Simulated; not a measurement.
# Simulated STM of 2H-TaSSe, 3 layers, 2H stacking

Aim: Tersoff-Hamann images and vacuum spectra of 2H-TaSSe, 3 layers, 2H stacking.

Calculated with an electronic-structure code; plane-wave DFT, PBE-D4, built-in PAW, in the first sound run; inputs show where later runs differ.

This is a report of a sequence of runs, with most program output left out.

## Step 1: The starting structure

The cell holds 9 atoms: 3 Se, 3 Ta and 3 S. Its edges and angles: a = 3.405 Å, b = 3.405 Å, c = 64.974 Å, α = 90.0°, β = 90.0°, γ = 120.0°. Vacuum lies along c.

## Step 2: Relaxing the slab

The starting cell is a guess, so the in-plane lattice and the atoms are relaxed first, with the slab cut off from its images along the normal.

input.yaml

```yaml
crystal:
  lattice:
    - [3.405, 0.0, 0.0]
    - [-1.7025, 2.9488164999, 0.0]
    - [0.0, 0.0, 64.9736152417]
  atoms:
    - { symbol: Se, position: [0.3333333333, 0.6666666667, 0.369380708] }
    - { symbol: Ta, position: [0.0, 0.0, 0.3989769211], spin: 1.0 }
    - { symbol: S, position: [0.3333333333, 0.6666666667, 0.4251654816] }
    - { symbol: Se, position: [0.0, 0.0, 0.4721076132] }
    - { symbol: Ta, position: [0.3333333333, 0.6666666667, 0.5017038262], spin: -1.0 }
    - { symbol: S, position: [0.0, 0.0, 0.5278923868] }
    - { symbol: Se, position: [0.3333333333, 0.6666666667, 0.5748345184] }
    - { symbol: Ta, position: [0.0, 0.0, 0.6044307315], spin: 1.0 }
    - { symbol: S, position: [0.3333333333, 0.6666666667, 0.630619292] }
  periodic: [true, true, false]
magnetization:
  spin_polarized: true
kpoints:
  mp_grid: { grid: [9, 9, 1] }
hamiltonian:
  xc: pbe
  dispersion: d4
scf:
  occupations: { method: fermi_dirac, width: 0.05 }
  convergence: { dr2_threshold: 1.0e-09 }
relax:
  f_tol: 0.015
  max_steps: 90
  cell: {}
output:
  write_potential: true
  write_density: true
  volumetric_format: npy
```

Command:

```
dft run input.yaml --threads 4 --pin off --max-ram 6144MiB --backend cpu --events-out ev --progress --plain --runs-dir out
```

Elapsed: 4.8 min, on 4 threads of Arm Neoverse V2, shared host; peak memory 1.8 GiB; 19 min of CPU time.

Step by step:

| step | energy less that of the first step (eV) | largest force component (eV/Å) | volume (Å³) |
| --- | --- | --- | --- |
| 1 | 0.0000 | 2.5378 | 652.38 |
| 2 | -1.6456 | 0.4725 | 643.15 |
| 3 | -1.6965 | 0.1258 | 640.04 |
| 4 | -1.7146 | 0.0783 | 643.69 |
| 5 | -1.7154 | 0.0137 | 640.42 |
| 6 | -1.7157 | 0.0267 | 641.65 |
| 7 | -1.7158 | 0.0069 | 641.82 |
| 8* | -1.7153 | 0.0068 | 641.82 |

Relaxation steps marked * repeat the geometry before them on a plane-wave basis chosen anew for their cell, so energy and pressure can jump there.

Forces are held to the 6 operations that the run works with; a distortion that breaks them can't arise in this run.

| cell as run | before | after | change |
| --- | --- | --- | --- |
| a (Å) | 3.405 | 3.377 | -0.8 % |
| b (Å) | 3.405 | 3.377 | -0.8 % |

The atoms that moved most (Å, along periodic axes as changes of fractional coordinates times the final cell, across vacuum about the mean position):

| atom | dx | dy | dz | length |
| --- | --- | --- | --- | --- |
| Se1 | 0.000 | 0.000 | 0.591 | 0.591 |
| S9 | 0.000 | 0.000 | -0.584 | 0.584 |
| Ta8 | 0.000 | 0.000 | -0.397 | 0.397 |
| Ta2 | 0.000 | 0.000 | 0.397 | 0.397 |
| S3 | 0.000 | 0.000 | 0.203 | 0.203 |
| Se7 | 0.000 | 0.000 | -0.198 | 0.198 |
| S6 | 0.000 | 0.000 | -0.196 | 0.196 |
| Se4 | 0.000 | 0.000 | 0.191 | 0.191 |

Final coordinates:

```cif
data_structure
_symmetry_space_group_name_H-M 'P 1'
_symmetry_Int_Tables_number 1
_cell_length_a 3.3773
_cell_length_b 3.3773
_cell_length_c 64.9736
_cell_angle_alpha 90.000
_cell_angle_beta 90.000
_cell_angle_gamma 120.000
_cell_volume 641.82
loop_
_atom_site_label
_atom_site_type_symbol
_atom_site_fract_x
_atom_site_fract_y
_atom_site_fract_z
_atom_site_occupancy
Se1 Se 0.33333 0.66667 0.37847 1
Ta2 Ta 0.00000 0.00000 0.40508 1
S3 S 0.33333 0.66667 0.42830 1
Se4 Se 0.00000 0.00000 0.47505 1
Ta5 Ta 0.33333 0.66667 0.50160 1
S6 S 0.00000 0.00000 0.52487 1
Se7 Se 0.33333 0.66667 0.57179 1
Ta8 Ta 0.00000 0.00000 0.59832 1
S9 S 0.33333 0.66667 0.62163 1
```

This step gave:

| Property | Result |
| --- | --- |
| energy at zero smearing | -48921.3711 eV |

The lattice constant a goes from 3.405 to 3.377 Å.

## Step 3: Band densities for the images

This step: plane-wave DFT, PBE-D4, built-in PAW; Tersoff-Hamann images.

In the Tersoff-Hamann model the current follows the density of the states between the Fermi level and the bias, at the tip's place. That density is a faint tail, so the mesh is dense, empty bands are added and converged tightly, and narrow windows give the spectrum.

The cell differs from the one that the last finished run ended in (c 64.974 → 32.799 Å).

input.yaml

```yaml
crystal:
  lattice:
    - [3.3773302454, 0.0, 0.0]
    - [-1.6886651227, 2.9248537895, 0.0]
    - [0.0, 0.0, 32.7988123986]
  atoms:
    - { symbol: Se, position: [0.3333333333, 0.6666666667, 0.2591557248] }
    - { symbol: Ta, position: [0.0, 0.0, 0.3118711303] }
    - { symbol: S, position: [0.3333333333, 0.6666666667, 0.357861833] }
    - { symbol: Se, position: [0.0, 0.0, 0.4504826354] }
    - { symbol: Ta, position: [0.3333333333, 0.6666666667, 0.5030762349] }
    - { symbol: S, position: [0.0, 0.0, 0.5491722298] }
    - { symbol: Se, position: [0.3333333333, 0.6666666667, 0.6421244651] }
    - { symbol: Ta, position: [0.0, 0.0, 0.6946823204] }
    - { symbol: S, position: [0.3333333333, 0.6666666667, 0.7408442752] }
kpoints:
  mp_grid: { grid: [24, 24, 1] }
hamiltonian:
  xc: pbe
  dispersion: d4
scf:
  occupations: { method: fermi_dirac, width: 0.05 }
  convergence: { dr2_threshold: 1.0e-09 }
  n_extra_bands: 16
efield:
  axis: 3
  dipole_correction: true
  ramp_position: 0.97
  ramp_width: 0.06
output:
  band_densities:
    - { e_range: [-1.0, 0] }
    - { e_range: [-1.5, 0] }
    - { e_range: [-2.5, 0] }
    - { e_range: [0, 1.0] }
    - { e_range: [0, 1.5] }
    - { e_range: [0, 2.5] }
    - { e_range: [-3.0, -2.8] }
    - { e_range: [-2.8, -2.6] }
    - { e_range: [-2.6, -2.4] }
    - { e_range: [-2.4, -2.2] }
    - { e_range: [-2.2, -2.0] }
    - { e_range: [-2.0, -1.8] }
    - { e_range: [-1.8, -1.6] }
    - { e_range: [-1.6, -1.4] }
    - { e_range: [-1.4, -1.2] }
    - { e_range: [-1.2, -1.0] }
    - { e_range: [-1.0, -0.8] }
    - { e_range: [-0.8, -0.6] }
    - { e_range: [-0.6, -0.4] }
    - { e_range: [-0.4, -0.2] }
    - { e_range: [-0.2, 0.0] }
    - { e_range: [0.0, 0.2] }
    - { e_range: [0.2, 0.4] }
    - { e_range: [0.4, 0.6] }
    - { e_range: [0.6, 0.8] }
    - { e_range: [0.8, 1.0] }
    - { e_range: [1.0, 1.2] }
    - { e_range: [1.2, 1.4] }
    - { e_range: [1.4, 1.6] }
    - { e_range: [1.6, 1.8] }
    - { e_range: [1.8, 2.0] }
    - { e_range: [2.0, 2.2] }
    - { e_range: [2.2, 2.4] }
    - { e_range: [2.4, 2.6] }
    - { e_range: [2.6, 2.8] }
    - { e_range: [2.8, 3.0] }
  band_residual_tolerance: 0.0001
  dos: { projected: true, e_range: [-5, 4] }
  write_potential: true
  write_density: true
  volumetric_format: npy
```

The job ended after 44 s (4 threads; peak memory 1.7 GiB; 2.9 min of CPU time).

Numbers from this step:

| Item | Value |
| --- | --- |
| energy at zero smearing | -48921.3718 eV |
| work function, upper face | 5.734 eV |
| work function, lower face | 5.478 eV |
| dipole along the normal | -0.01396 e·Å |
| decay constant at -1 V | 1.380 Å⁻¹ |
| decay constant at -1.5 V | 1.421 Å⁻¹ |
| decay constant at -2.5 V | 1.457 Å⁻¹ |
| decay constant at +1 V | 1.167 Å⁻¹ |
| decay constant at +1.5 V | 1.158 Å⁻¹ |
| decay constant at +2.5 V | 1.141 Å⁻¹ |
| step between the vacuum levels | 0.2558 eV |

Tip height over the top atom over a1 and a2. Constant current at the density 6.441e-06 e/Å^3, sample bias +1.5 V.

Values in Å, 12 rows by 16 columns, each cell a mean:
```
3.96 3.96 3.97 3.99 4.00 4.01 4.02 4.02 4.02 4.02 4.01 4.00 3.98 3.97 3.96 3.95
3.97 3.98 3.99 4.01 4.02 4.03 4.04 4.04 4.03 4.03 4.01 4.00 3.98 3.97 3.96 3.96
3.98 4.00 4.01 4.03 4.04 4.05 4.05 4.05 4.04 4.03 4.01 4.00 3.98 3.97 3.97 3.97
4.00 4.01 4.03 4.04 4.05 4.05 4.05 4.05 4.04 4.02 4.01 4.00 3.98 3.98 3.98 3.99
4.01 4.02 4.04 4.05 4.05 4.05 4.05 4.04 4.03 4.02 4.00 3.99 3.98 3.98 3.99 4.00
4.02 4.03 4.04 4.04 4.04 4.04 4.04 4.03 4.01 4.00 3.99 3.99 3.98 3.99 3.99 4.00
4.01 4.02 4.03 4.03 4.03 4.03 4.02 4.01 4.00 3.99 3.99 3.98 3.98 3.99 4.00 4.00
4.00 4.01 4.01 4.01 4.01 4.01 4.00 4.00 3.99 3.98 3.98 3.98 3.98 3.99 3.99 4.00
3.99 3.99 3.99 3.99 3.99 3.99 3.99 3.98 3.98 3.98 3.98 3.98 3.98 3.98 3.99 3.99
3.97 3.97 3.97 3.97 3.98 3.98 3.98 3.98 3.99 3.99 3.99 3.99 3.98 3.98 3.98 3.98
3.96 3.96 3.96 3.97 3.97 3.98 3.99 3.99 4.00 4.00 3.99 3.99 3.98 3.98 3.97 3.96
3.95 3.95 3.96 3.97 3.98 3.99 4.00 4.01 4.01 4.01 4.00 3.99 3.98 3.97 3.96 3.95
```
Columns: a1 from 0 to 0.958; rows upwards: a2 from 0 to 0.958.

Tip height over the top atom over a1 and a2. Constant current at the density 7.948e-06 e/Å^3, sample bias +2.5 V.

Ten even steps from '_' (3.953 Å) to '@' (4.052 Å):
```
______..::--====++************++====--::..______
____..::--==++++**##########**++++==--::..______
....::--==++****####%%%%####****++==--::....____
..::--==++**####%%%%%%%%%%####**++==--::........
::--==++**####%%@@@@@@@@%%####**++==--::........
--==++**####%%@@@@@@@@@@%%####**++==--::::..::::
====++**##%%@@@@@@@@@@@@%%##**++====--::::::::--
==++**##%%@@@@@@@@@@@@@@%%##**++==----::::::----
++**####%%@@@@@@@@@@@@%%####**++==----::::----==
++**##%%%%@@@@@@@@@@%%%%##**++====----------====
****##%%%%@@@@@@@@%%%%##****++==------------==++
****####%%%%%%%%%%####****++====----------====++
****################****++====------------====++
++******######******++++====--------------====++
++++++********++++++======----------------======
====++++++++++========----------------------====
================--------------------------------
------------------------------------------------
::::::::::::::::::::--------------------::::::::
............::::::::------------------::::::::..
..____........::::------========------::::......
________....::::----==============----::::....__
________....::----====++++++++====----::....____
______....::--====++++******++++====--::....____
```
Columns: a1 from 0 to 0.958; rows upwards: a2 from 0 to 0.958.

Tip height over the top atom over a1 and a2. Constant current at the density 2.342e-06 e/Å^3, sample bias -1 V.

Ten even steps from '0' (3.87 Å) to '9' (4.10 Å):
```
001223456777777654322100
011234567788877654321100
122345678888887654322100
223456788999887654322111
334567889999887654332222
445678899999887654432223
456788999999887654433334
567889999999887654433344
677899999999877654444445
678899999998876654444456
778899999988776554444556
778888888887766554445566
777888888777665554455566
677777777766655554555566
666666666665555544555556
555555555555555444555555
444444444444444444444444
433333444444445554444444
322223333444455554444333
221222233444555554443322
111112233445555554433221
000012234455666554432210
000012344566666654432100
000123445667776654432100
```
Columns: a1 from 0 to 0.958; rows upwards: a2 from 0 to 0.958.

Tip height over the top atom over a1 and a2. Constant current at the density 5.889e-06 e/Å^3, sample bias -2.5 V.

Ten even steps from '0' (3.86 Å) to '9' (4.12 Å):
```
001223456677776654322100
011234567777777654321100
122345678888887654322100
223456788898887654322111
334567889999887654332112
345678899999887654332223
456788999999887654332233
567889999999887654333334
567889999998876554333345
677899999998776544333445
677889999887765543333455
677888888877655443334455
677888888776554433334455
667777777665544333334455
566666666555443333334455
555555555544433333334445
444444444443333333333444
333333333333333333333333
322223333333333333333333
221222223333444443333222
111111223344444444332211
000011233445555544332110
000012334555555554332100
000123345566666554332100
```
Columns: a1 from 0 to 0.958; rows upwards: a2 from 0 to 0.958.

Density over a1 and a2. Constant height 4 Å over the top atom, sample bias +1 V.

Values in units of 1e-6 e/Å³, 12 rows by 16 columns, each cell a mean:
```
5.3 5.4 5.5 5.7 5.9 6.0 6.2 6.2 6.2 6.1 6.0 5.8 5.6 5.5 5.3 5.3
5.4 5.6 5.8 6.0 6.2 6.3 6.5 6.5 6.4 6.3 6.0 5.8 5.6 5.5 5.4 5.4
5.6 5.8 6.1 6.3 6.5 6.6 6.6 6.6 6.5 6.3 6.0 5.8 5.6 5.5 5.5 5.5
5.9 6.1 6.3 6.5 6.6 6.7 6.7 6.6 6.4 6.2 6.0 5.8 5.6 5.6 5.6 5.7
6.0 6.2 6.4 6.6 6.7 6.7 6.6 6.5 6.3 6.1 5.9 5.7 5.6 5.6 5.7 5.8
6.1 6.3 6.4 6.5 6.5 6.5 6.4 6.3 6.1 5.9 5.8 5.7 5.6 5.7 5.8 5.9
6.1 6.2 6.3 6.3 6.3 6.2 6.1 6.0 5.9 5.8 5.7 5.6 5.6 5.7 5.8 5.9
5.9 6.0 6.0 6.0 6.0 5.9 5.9 5.8 5.7 5.7 5.6 5.6 5.6 5.7 5.8 5.8
5.7 5.7 5.7 5.7 5.7 5.7 5.7 5.7 5.6 5.6 5.6 5.6 5.6 5.7 5.7 5.7
5.5 5.5 5.5 5.5 5.5 5.6 5.6 5.7 5.7 5.7 5.7 5.7 5.6 5.6 5.6 5.5
5.3 5.3 5.4 5.4 5.5 5.6 5.7 5.8 5.8 5.8 5.8 5.7 5.6 5.5 5.4 5.4
5.2 5.3 5.4 5.5 5.6 5.8 5.9 6.0 6.0 6.0 5.9 5.8 5.6 5.5 5.4 5.3
```
Columns: a1 from 0 to 0.958; rows upwards: a2 from 0 to 0.958.

The local density of states 4 A over the top atom by energy, zero at the Fermi level; values in e/(Å³ eV):

| energy (eV) | mean over the cell | over S (atom 9) | over Ta (atom 8) |
| --- | --- | --- | --- |
| -2.90 | 1.3e-6 | 1.6e-6 | 1.4e-6 |
| -2.70 | 1.3e-6 | 1.5e-6 | 1.3e-6 |
| -2.50 | 9.5e-7 | 1.1e-6 | 9.0e-7 |
| -2.30 | 9.7e-7 | 1.1e-6 | 9.0e-7 |
| -2.10 | 8.1e-7 | 9.2e-7 | 7.5e-7 |
| -1.90 | 1.1e-6 | 1.4e-6 | 9.9e-7 |
| -1.70 | 3.1e-6 | 5.6e-6 | 1.5e-6 |
| -1.50 | 4.1e-6 | 7.6e-6 | 1.9e-6 |
| -1.30 | 3.2e-6 | 5.1e-6 | 2.1e-6 |
| -1.10 | 3.8e-6 | 5.1e-6 | 3.0e-6 |
| -0.90 | 2.8e-6 | 3.4e-6 | 2.4e-6 |
| -0.70 | 4.6e-6 | 5.3e-6 | 4.2e-6 |
| -0.50 | 5.1e-7 | 8.2e-7 | 1.8e-7 |
| -0.30 | 1.7e-6 | 2.6e-6 | 6.4e-7 |
| -0.10 | 2.2e-6 | 3.5e-6 | 9.9e-7 |
| 0.10 | 2.1e-6 | 2.9e-6 | 1.4e-6 |
| 0.30 | 3.7e-6 | 4.5e-6 | 3.0e-6 |
| 0.50 | 5.8e-6 | 6.7e-6 | 5.2e-6 |
| 0.70 | 1.3e-5 | 1.4e-5 | 1.2e-5 |
| 0.90 | 4.8e-6 | 5.3e-6 | 4.5e-6 |
| 1.10 | 2.4e-6 | 2.6e-6 | 2.3e-6 |
| 1.30 | 4.5e-7 | 4.8e-7 | 4.2e-7 |
| 1.50 | 0 | 0 | 0 |
| 1.70 | 0 | 0 | 0 |
| 1.90 | 0 | 0 | 0 |
| 2.10 | 0 | 0 | 0 |
| 2.30 | 3.4e-6 | 3.7e-6 | 3.1e-6 |
| 2.50 | 1.8e-5 | 1.9e-5 | 1.6e-5 |
| 2.70 | 3.5e-5 | 3.8e-5 | 3.3e-5 |
| 2.90 | 4.2e-5 | 4.6e-5 | 3.9e-5 |

States from -2.5 to 0 eV. Planar mean of the window's density against height over the top atom:

| height over the top atom (Å) | planar mean of the window's density (e/Å³) |
| --- | --- |
| 1.50 | 0.00909 |
| 1.75 | 0.00438 |
| 2.00 | 0.00209 |
| 2.25 | 0.00100 |
| 2.50 | 4.8e-4 |
| 2.75 | 2.3e-4 |
| 3.00 | 1.1e-4 |
| 3.25 | 5.3e-5 |
| 3.50 | 2.5e-5 |
| 3.75 | 1.2e-5 |
| 4.00 | 5.9e-6 |
| 4.25 | 2.8e-6 |
| 4.50 | 1.4e-6 |
| 4.75 | 6.7e-7 |
| 5.00 | 3.3e-7 |
| 5.25 | 1.6e-7 |
| 5.50 | 7.8e-8 |
| 5.75 | 3.8e-8 |
| 6.00 | 1.9e-8 |
| 6.25 | 9.3e-9 |
| 6.50 | 4.6e-9 |
| 6.75 | 2.3e-9 |

Projected DOS per atom over height of the atomic layer and energy from the Fermi level. Layers: Se Ta S Se Ta S Se Ta S from below.

Ten even steps from '0' (0.00 states/eV) to '9' (3.04 states/eV), each cell a mean:
```
161171171
181191192
281271261
130030020
000000000
000000000
000000000
000000000
020020020
050050050
030030030
000100000
522522522
624623624
201201101
122122123
335335335
112112112
222223223
223123223
223323322
122122222
```
Columns: height of the atomic layer (Å) from 8.5 to 24.3 (not evenly spaced); rows upwards: energy from the Fermi level (eV) from -4.97 to 3.92.

Band density in the ca plane at fractional y = 0.667, with atoms of Se and S and Ta within 0.2 Å of it.

Values in units of 1e-2 Å⁻³, 5 rows by 16 columns, each cell a mean:
```
0.0 0.0 0.0 0.0 0.2 0.6 1.6 7.1 1.9 0.5 0.3 1.7 2.2 3.2 2.0 1.2
0.0 0.0 0.0 0.0 0.4 1.7 2.4 5.1 1.9 1.2 0.4 1.2 2.2 4.7 2.6 1.3
0.0 0.0 0.0 0.1 1.2 2.9 2.7 1.3 2.6 4.3 0.8 0.5 3.5 8.2 6.3 1.9
0.0 0.0 0.0 0.1 1.5 1.2 1.9 0.8 2.7 4.9 1.0 0.5 4.7 9.1 8.8 2.2
0.0 0.0 0.0 0.1 0.7 2.8 2.9 3.4 2.1 2.2 0.5 0.9 2.3 6.2 3.4 1.5
```
Columns run along c (16.0 Å, from fractional 0.09 to 0.58 of the cell), rows up along a (3.4 Å). Atoms in or near the plane, at fractional coordinates: Se at (0.26, 0.33), S at (0.36, 0.33), Ta at (0.50, 0.33).

Band density in the ca plane at fractional y = 0.667, with atoms of Se and S and Ta within 0.2 Å of it.

Values in Å⁻³, 5 rows by 16 columns, each cell a mean:
```
0.00 0.00 0.00 0.00 0.01 0.02 0.04 0.09 0.03 0.01 0.01 0.06 0.09 0.05 0.04 0.03
0.00 0.00 0.00 0.00 0.01 0.06 0.08 0.07 0.04 0.03 0.01 0.05 0.08 0.08 0.05 0.03
0.00 0.00 0.00 0.00 0.05 0.11 0.11 0.03 0.07 0.10 0.02 0.01 0.07 0.13 0.10 0.02
0.00 0.00 0.00 0.00 0.06 0.05 0.08 0.02 0.08 0.12 0.03 0.01 0.07 0.13 0.13 0.02
0.00 0.00 0.00 0.00 0.02 0.11 0.10 0.05 0.05 0.05 0.01 0.03 0.07 0.10 0.06 0.03
```
Columns run along c (16.0 Å, from fractional 0.09 to 0.58 of the cell), rows up along a (3.4 Å). Atoms in or near the plane, at fractional coordinates: Se at (0.26, 0.33), S at (0.36, 0.33), Ta at (0.50, 0.33).

(Continued in part 2 of 2.)

[Logs are printed without paths, hosts, clocks, repeated set-up lines and the standing remarks that a program may print on its own settings, such as how far it seeks lower states.]

[Hosts, paths, dates, database ids (printed as entryN), source tags and the programs' standing remarks are cut or masked in the printed files.]
